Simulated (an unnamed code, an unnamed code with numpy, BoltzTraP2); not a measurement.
**GeBr2 (invented, CdI2 type): polar coupling, polarons and model mobilities**

Aim: how strongly do carriers in GeBr2 (invented, CdI2 type) couple to the lattice, and what mobility can be expected? The cell was relaxed beforehand at this level; its volume lies 1.4 % over that of the starting entry.

Calculated with the unnamed code; DFT LDA, scalar-relativistic, plane waves, PAW.

### Step 1. Set-up

The structure is trigonal, space group P-3m1 (No. 164). Conventional cell: a = 3.921 Å, b = 3.921 Å, c = 6.110 Å, α = 90.00°, β = 90.00°, γ = 120.00°. Ge has 6 Br at 2.77 Å nearest. Nearest to Br lie 3 Ge at 2.77 Å. Farther neighbours and most contacts between anions are not listed.

Structure file:

```cif
data_structure
_symmetry_space_group_name_H-M 'P 1'
_symmetry_Int_Tables_number 1
_cell_length_a 3.9210
_cell_length_b 3.9210
_cell_length_c 6.1099
_cell_angle_alpha 90.000
_cell_angle_beta 90.000
_cell_angle_gamma 120.000
_cell_volume 81.35
loop_
_atom_site_label
_atom_site_type_symbol
_atom_site_fract_x
_atom_site_fract_y
_atom_site_fract_z
_atom_site_occupancy
Ge1 Ge 0.00000 0.00000 0.00000 1
Br2 Br 0.33333 0.66667 0.26129 1
Br3 Br 0.66667 0.33333 0.73871 1
```

### Step 2. Tighter thresholds

The runs that follow take small differences, which need a base closer to rest than an ordinary relaxation gives.

input.yaml reads:

```yaml
crystal:
  lattice:
    - [3.9209652486, 2.975e-07, 0.0]
    - [-1.960482882, 3.3956553638, 0.0]
    - [0.0, 0.0, 6.1098990797]
  atoms:
    - { symbol: Ge, position: [0.0, 0.0, 0.0] }
    - { symbol: Br, position: [0.3333333333, 0.6666666667, 0.2612869179] }
    - { symbol: Br, position: [0.6666666667, 0.3333333333, 0.7387130821] }
kpoints:
  mp_grid: { grid: [9, 9, 6] }
hamiltonian:
  xc: lda
scf:
  occupations: { method: fixed }
output:
  forces: true
  stress: true
  eigenvalues: true
relax:
  adjacent_minimum: "off"
  f_tol: 0.001
  max_steps: 60
  cell: { stress_tol: 0.01 }
```

Command:

```bash
$ dft run input.yaml --threads 2 --pin off --max-ram 5120MiB --backend cpu --events-out ev --progress --plain --runs-dir out
```

Numbers of over 12 decimals in the logs are rounded to 6 here.

The program printed:

```text
Engine: dft, aarch64-unknown-linux-gnu
Pseudopotentials: kind: paw
Pseudopotential: Ge, paw, valence charge 14, recommended cutoff 420 eV (normal), Ge.paw
Pseudopotential: Br, paw, valence charge 7, recommended cutoff 420 eV (normal), Br.paw
Functional definition: SPW92
  exchange = slater_x
  correlation = pw_c
Crystal: 3 atoms, lattice volume = 81.349 Å³
Basis set: ecut = 420 eV, 1617 PW (Γ)
[...]
F+E_penalty+E_count = -9605.03341258 eV   max|allowed force component| = 2.723e-4 eV/Å   (the final SCF, on the basis selected at the relaxed cell)
  cell:  # Å, volume = 81.3812 Å³
    - [3.921209, 2.975516377693965e-7, 0]
    - [-1.960605, 3.395866, 0]
    - [0, 0, 6.111582]
  atoms:
    - { symbol: Ge, position: [0, 0, 0] }
    - { symbol: Br, position: [0.333333, 0.666667, 0.261158] }
    - { symbol: Br, position: [0.666667, 0.333333, 0.738842] }
[key lines of the parts left out:]
SCF converged after 6 iterations
Free energy (F): -9605.033413 eV
Fermi energy:    4.378497 eV
P = ⅓ Tr σ = 0.0014 GPa (0.014 kbar)
```

Wall time 10 s (2 threads of Arm Neoverse V2, shared host); peak memory 0.38 GiB; 20 s of CPU time.

Little changed from the start: no atom moved by 0.005 Å and no cell edge by 0.1 %.

Numbers from this step:

| Item | Value |
| --- | --- |
| free energy | -9605.0334 eV |
| pressure | 0.001408 GPa |
| energy per atom | -3201.6778 eV |
| volume per atom | 27.13 Å³ |
| VBM k | 0, 0, -0.5 |
| CBM k | 0, 0, -0.5 |
| gap on the ground-state mesh | 1.855 eV |
| direct gap on the ground-state mesh | 1.855 eV |

### Step 3. Curvature at the band edges

The curvature is taken from levels at small steps around each extremum, in 13 directions and at two step lengths.

input.yaml reads:

```yaml
crystal:
  lattice:
    - [3.9212086955, 2.976e-07, 0.0]
    - [-1.9606046054, 3.3958661951, 0.0]
    - [0.0, 0.0, 6.111582158]
  atoms:
    - { symbol: Ge, position: [0.0, 0.0, 0.0] }
    - { symbol: Br, position: [0.3333333333, 0.6666666667, 0.2611577138] }
    - { symbol: Br, position: [0.6666666667, 0.3333333333, 0.7388422862] }
kpoints:
  mp_grid: { grid: [9, 9, 6] }
hamiltonian:
  xc: lda
scf:
  occupations: { method: gaussian, width: 0.01 }
  n_extra_bands: 9
output:
  eigenvalues: true
  eigenstates:
    kpoints:
      - [0.0, 0.0, -0.5]
      - [0.004992638, -0.002496319, -0.5]
      - [0.0, 0.004323751, -0.5]
      - [0.0, 0.0, -0.492218492]
      - [0.003530328, 0.001292189, -0.5]
      - [0.003530328, -0.004822518, -0.5]
      - [0.003530328, -0.001765164, -0.494497643]
      - [0.003530328, -0.001765164, -0.505502357]
      [... 204 more points cut here ...]
checkpoint:
  read: start.run
  write: ck
  compress: false
  write_wavefunctions: false
  write_every: 100000
```

The program printed:

```text
[...]
Crystal: 3 atoms, lattice volume = 81.381 Å³
Basis set: ecut = 420 eV, 1617 PW (Γ)
Bands: 23, of which v1, the nominal top of the filled ones, is band 14 counted from 1 (13 counted from 0)
Symmetry: 12 space group operations
[...]
k-points: 62 of 486
[...]
--- Band table (eV; the first three rows and the last of 62) ---
  k-point 0: bands = [... 10 lower, 2.6600, 2.6600, 2.9397, 2.9846, 6.5779, 7.7629, 7.7629, 11.7245, ... 5 higher]
  k-point 1: bands = [... 10 lower, 2.5807, 2.7331, 2.7331, 3.6398, 6.5015, 7.7093, 7.7093, 11.8332, ... 5 higher]
  k-point 2: bands = [... 10 lower, 2.5349, 2.7999, 2.7999, 4.1646, 6.3316, 7.6059, 7.6059, 11.7328, ... 5 higher]
  k-point 61: bands = [... 10 lower, 0.4352, 2.7750, 2.7750, 4.3415, 7.7316, 7.7316, 8.7429, 12.3117, ... 5 higher]
[key lines of the parts left out:]
SCF converged after 3 iterations
Free energy (F): -9605.033413 eV
Fermi energy:    5.305815 eV
```

Wall time 8.8 s (2 threads); peak memory 0.42 GiB; 17 s of CPU time.

This step gave:

```yaml
gap: 1.855 eV
least_direct_gap_at_the_extrema: 1.855 eV
```

Principal masses from central differences at 0.008 and 0.03 1/Å; none where several bands meet, where no mass tensor could be fitted or where the gap at the point is too small for a parabola. Band extrema:

```tsv
band	point	k1	k2	k3	valleys in the zone	degeneracy	E - E_VBM (eV)	direct gap there (eV)	m1 (m_e)	m2 (m_e)	m3 (m_e)	DOS mass of one valley (m_e)	conductivity mass (m_e)	non-parabolicity (1/eV)
conduction	A	0	0	-0.5	1	1	1.855	1.855	0.234	0.234	0.975	0.377	0.313	-
conduction	M	0	-0.5	0	3	1	2.712	3.356	-	-	-	-	-	-
valence	A	0	0	-0.5	1	1	0	1.855	0.491	4.23	4.23	2.06	1.19	-
valence	H	0.3333	0.3333	-0.5	2	1	-0.0369	3.39	0.542	0.796	0.796	0.7	0.688	-
```

The refined gap is 1.855 eV, within a few meV of the value on the ground-state mesh.

### Step 4. Deformation potentials

Levels of different cells share no zero. Differences between bands need none; single edges are taken against the potential at the nuclei and a deep semicore band.

This step: DFT LDA, scalar-relativistic, plane waves, PAW (unnamed code with numpy post-processing).

This step gave:

- conduction volume potential: -1.591 eV, from the deepest semicore band
- valence volume potential: -4.145 eV, from the deepest semicore band
- longitudinal constants: 50.8, 50.8, 26.5 GPa, along x, y and z of the run's Cartesian frame, ions relaxed
- modulus for uniform scaling (Voigt): 23 GPa
- bulk modulus: 20.6 GPa
- volume deformation potential of the gap: 2.554 eV, dE_gap/dlnV
- pressure coefficient of the gap: -150.5 meV/GPa

Central differences at +-0.005; hydro per unit volume strain; mean over a degenerate set; potential at the nuclei: smooth potential under a Gaussian of 0.2 Å, mean over atoms; neither reference gives absolute potentials. Deformation, by row:

```tsv
strain	band	point	kx (Å⁻¹)	ky (Å⁻¹)	kz (Å⁻¹)	dE/d(strain), from the electrostatic potential at the nuclei (eV)	the same from the deepest semicore band (eV)	lowest branch less the mean (eV)	highest branch less the mean (eV)
hydro	conduction	A	0	0	-0.514	-2.771	-1.591	-	-
hydro	valence	A	0	0	-0.514	-5.326	-4.145	-	-
xx	conduction	A	0	0	-0.514	-4.437	-3.035	-	-
xx	valence	A	0	0	-0.514	-6.301	-4.899	-	-
zz	conduction	A	0	0	-0.514	0.529	1.242	-	-
zz	valence	A	0	0	-0.514	-3.443	-2.73	-	-
```

One per cent more volume, by uniform scaling, moves the gap of 1.85 eV by +26 meV.

### Step 5. Zone-centre phonons and dielectric response

Polar scattering is set by the two dielectric constants and the longitudinal optical modes, which linear response at the zone centre gives.

This step: DFT LDA, scalar-relativistic, plane waves, PAW (unnamed code).

input.yaml, the sections that differ from step 3:

```yaml
scf:
  occupations: { method: fixed }
output:
  eigenvalues: true
phonons:
  method: dfpt
  dielectric: true
  rigid_motions: translations
# crystal, kpoints, hamiltonian: as in step 3
# checkpoint: removed
```

The program printed:

```text
[...]
Crystal: 3 atoms, lattice volume = 81.381 Å³
Basis set: ecut = 420 eV, 1617 PW (Γ), exchange–correlation on 54×54×90 points (8 copies of the dense FFT grid, shifted against one another)
Bands: 18, of which v1, the nominal top of the filled ones, is band 14 counted from 1 (13 counted from 0)
[... 1 set-up line as in the run before ...]
k-points: 140 of 486 (irreducible under 2 space group operations, time reversal used)
[...]
optical modes at Γ + LO–TO along q̂ = [1.0000, 0.0000, 0.0000]:
      ω (cm⁻¹)  modes    IR ((D/Å)²/amu)
[...]
optical modes at Γ + LO–TO along q̂ = [0.0000, 1.0000, 0.0000]:
      ω (cm⁻¹)  modes    IR ((D/Å)²/amu)
[...]
optical modes at Γ + LO–TO along q̂ = [0.0000, 0.0000, 1.0000]:
      ω (cm⁻¹)  modes    IR ((D/Å)²/amu)
         77.45      2            17.6438
        111.35      2             0.0000
        138.14      1             0.0000
        216.75      1             1.3208
[key lines of the parts left out:]
SCF converged after 10 iterations
Free energy (F): -9605.033409 eV
Fermi energy:    4.378496 eV
```

The job ended after 2.3 min (2 threads; peak memory 1 GiB).

This step gave:

```yaml
point_group: -3m
```

ε∞:

```
7.29 0.00 0.00
0.00 7.29 0.00
0.00 0.00 5.08
```

ε₀ (ions relaxed, fixed cell):

```
45.84  0.00  0.00
 0.00 45.84  0.00
 0.00  0.00  5.94
```

Born charge (rows field, columns displacement) (e), principal values of the symmetric part by kind of site:

```tsv
atom	atoms with these values	low	middle	high	mean
Ge1	1	1.69	4.37	4.37	3.48
Br2	2	-2.18	-2.18	-0.85	-1.74
```

In full for Ge1:

```
4.37 0.00 0.00
0.00 4.37 0.00
0.00 0.00 1.69
```

Transverse modes. Lines of the infrared spectrum (strongest = 100):

```tsv
position (cm⁻¹)	label	IR intensity ((D/A)^2/amu), degenerate modes summed, relative
77	Eu	100
111	Eg	0.0
138	A1g	0.0
200	A2u	7.5
```

No LO-TO term; unit eigenvectors of the mass-weighted matrix. The modes at Γ (shares of kinetic energy by element, %):

```tsv
mode	frequency (cm⁻¹)	symmetry	Ge %	Br %
1	0.0	-	31	69
2	0.0	-	31	69
3	0.0	-	31	69
4	77.4	Eu	69	31
5	77.4	Eu	69	31
6	111.4	Eg	0	100
7	111.4	Eg	0	100
8	138.1	A1g	0	100
9	200.4	A2u	69	31
```

Displacements in mode 5 (77.4 cm⁻¹), the largest set to 1:
```
Ge1  0.11  1.00  0.00
Br2 -0.05 -0.45  0.00
Br3 -0.05 -0.45  0.00
```

Displacements in mode 9 (200.4 cm⁻¹), the largest set to 1:
```
Ge1  0.00  0.00  1.00
Br2  0.00  0.00 -0.45
Br3  0.00  0.00 -0.45
```

The ions raise the dielectric constant from 6.55 to 32.5, as means over the axes. At Γ itself the modes leave out the LO-TO term; with it the longitudinal polar modes lie above their transverse partners.

### Step 6. Polaron and mobility models

The masses and dielectric data now enter closed formulas: Feynman's polaron for polar coupling, and, with the potentials and the stiffness, relaxation times for acoustic, polar and impurity scattering.

This step: DFT LDA, scalar-relativistic, plane waves, PAW (unnamed code with numpy post-processing).

Numbers from this step:

| Item | Value |
| --- | --- |
| electron hydrogenic level | 4.03 meV, effective-mass donor or acceptor, conductivity mass and static constant |
| electron bohr radius | 54.9 Å |
| hole hydrogenic level | 15.4 meV, effective-mass donor or acceptor, conductivity mass and static constant |
| hole bohr radius | 14.4 Å |
| Wannier exciton binding | 78.6, 3.19 meV, with eps_inf and with eps_static |

Parabolic valleys; elastic rates added, polar scattering with in-scattering (Rode's ladder). Electrons at 300 K, model:

```tsv
n = N_ionised (cm^-3)	mobility (cm²/Vs)	|S| (uV/K)	conductivity (S/cm)	power factor (uW/cm K²)
1.00e15	75.2	954	0.012	0.011
1.00e16	75.1	756	0.12	0.0687
1.00e17	74.7	558	1.2	0.373
1.00e18	72.9	365	11.7	1.55
1.00e19	73.5	189	118	4.22
1.00e20	112	58	1790	6.07
```

Isotropic Froehlich model, one effective LO mode; binding, v, w, mass and radius near 0 K, while the mobility takes v and w at 300 K. Polarons, by row:

```tsv
carrier	Froehlich alpha	alpha hw (meV)	Feynman binding energy (meV)	v	w	model mass v²/w² (band masses)	radius (Å)	Hellwarth mobility at 300 K (cm²/Vs)
electron	1.74	43.6	44.9	3.16	2.71	1.36	38.1	50.6
hole	4.08	102	109	3.66	2.29	2.56	9.97	3.4
```

300 K, model. Table of mobility, electron, mobility by carriers:

```tsv
carriers (cm^-3)	mobility, electron, mobility (cm²/Vs)
1.0e15	75.2
1.0e16	75.1
1.0e17	74.7
1.0e18	72.9
1.0e19	73.5
1.0e20	112
```

Models at n = N_ionised = 1e16 cm^-3; no intervalley or optical deformation scattering. Electron mobility against temperature; values in cm²/Vs:

```tsv
temperature (K)	Hellwarth polaron	acoustic	polar optical	impurity	total
100	210	73900	752	1.1e5	725
150	102	40300	237	1.7e5	234
200	72	26200	132	2.4e5	131
300	50.6	14200	75.6	4.1e5	75.1
400	41.8	9250	58.4	5.9e5	57.9
500	36.8	6620	49.9	7.9e5	49.4
700	31	4000	41.1	1.2e6	40.5
```

Models at n = N_ionised = 1e16 cm^-3; no intervalley or optical deformation scattering. Table of hole mobility, Hellwarth polaron by temperature:

```tsv
temperature (K)	hole mobility, Hellwarth polaron (cm²/Vs)
100	12.4
150	6.07
200	4.45
300	3.4
400	3
500	2.77
700	2.49
```

Formulas: α = (e²/4πε₀ħ)(1/ε∞ − 1/ε₀)√(m/2ħω) with the density-of-states mass of one valley; Feynman's variational v and w at temperature (Ōsaka), with Hellwarth's mobility on the conductivity mass; acoustic rate ∝ D² kT g(E)/C; Brooks–Herring impurities; elastic rates added at each energy, and the polar term solved with its in-scattering on Rode's ladder of energies E ± ħω; hydrogenic level 13.6 eV · m/ε₀² on the conductivity mass. The relaxation-time rows were computed again from the same inputs, since a first pass had left out the in-scattering and read low.

The models took:

| Item | Value |
| --- | --- |
| masses from | DFT LDA, scalar-relativistic, plane waves, PAW  |
| coupling from | DFT LDA, scalar-relativistic, plane waves, PAW  |
| ε∞ | 6.555  |
| ε static | 32.54  |
| LO energy | 25.01 meV, effective (Hellwarth-Biaggio B) |
| longitudinal modulus | 42.7 GPa |
| potential reference | deepest semicore band  |
| electron DOS mass | 0.377 m_e, one valley and band |
| electron conductivity mass | 0.313 m_e |
| electron valleys or bands | 1  |
| electron deformation potential | 1.59 eV (0.5 at least) |
| hole DOS mass | 2.06 m_e, one valley and band |
| hole conductivity mass | 1.19 m_e |
| hole valleys or bands | 1  |

### Step 7. What came out

```
electron polaron                           : α = 1.74, binding 44.9 meV, Hellwarth mobility (polar modes) 50.6 cm²/Vs at 300 K
hole polaron                               : α = 4.08, binding 109 meV, Hellwarth mobility (polar modes) 3.4 cm²/Vs at 300 K
electron mobility, model, 300 K, 1e17 cm⁻³ : 74.7 cm²/Vs
electron hydrogenic level                  : 4.03 meV, effective-mass donor or acceptor, conductivity mass and static constant
electron bohr radius                       : 54.9 Å
hole hydrogenic level                      : 15.4 meV, effective-mass donor or acceptor, conductivity mass and static constant
hole bohr radius                           : 14.4 Å
Wannier exciton binding                    : 78.6, 3.19 meV, with eps_inf and with eps_static
```

In words: The relaxation-time mobilities include in-scattering, computed again from the inputs after a first pass without it. Both carriers couple with intermediate strength, and form large polarons of raised mass. No relaxation-time mobility is given for the hole: its polar coupling is too strong for a scattering picture. The continuum model cannot tell whether a carrier traps itself on a few atoms, as holes do in many halides and oxides. Two models stand side by side: the polaron model dresses the carrier and counts polar modes alone, while the relaxation-time model keeps the bare mass and adds acoustic and impurity scattering, so their mobilities need not agree. Hellwarth's formula also reads low where kT is well under the phonon energy, by about 3kT/2ħω. For electrons at 300 K and 1e16 cm⁻³ the polar optical scattering limits the model's mobility. The pressure coefficient in the table follows from the strain along each axis, since pressure strains this cell unevenly. The masses differ strongly by direction, which one averaged mobility hides. These are closed-form models on parabolic, isotropic bands, good for trends. They leave out intervalley, optical deformation and piezoelectric scattering, so where polar coupling is weak the mobilities can be several times too high, for holes up to ten times. Semilocal functionals usually give gaps that are too small, and light masses that are too light along with them. Spin–orbit coupling is left out, which can shift and split bands of the heavier elements. The structure was built on a prototype and is not known to exist; its stability against other structures was not tested. If the crystal is layered, the relaxed spacing and all that follows from it lack the dispersion forces that bind the layers. Below cubic symmetry pressure strains the axes unequally, so the pressure coefficient is built from the potentials along the axes and differs from −a/B.

[Launcher and loader lines and one remark on files are left out of these logs.]

[Logs are printed without paths, hosts, clocks, repeated set-up lines and the standing remarks that a program may print on its own settings, such as how far it seeks lower states.]

[Hosts, paths, dates, database ids (printed as entryN), source tags and the programs' standing remarks are cut or masked in the printed files.]
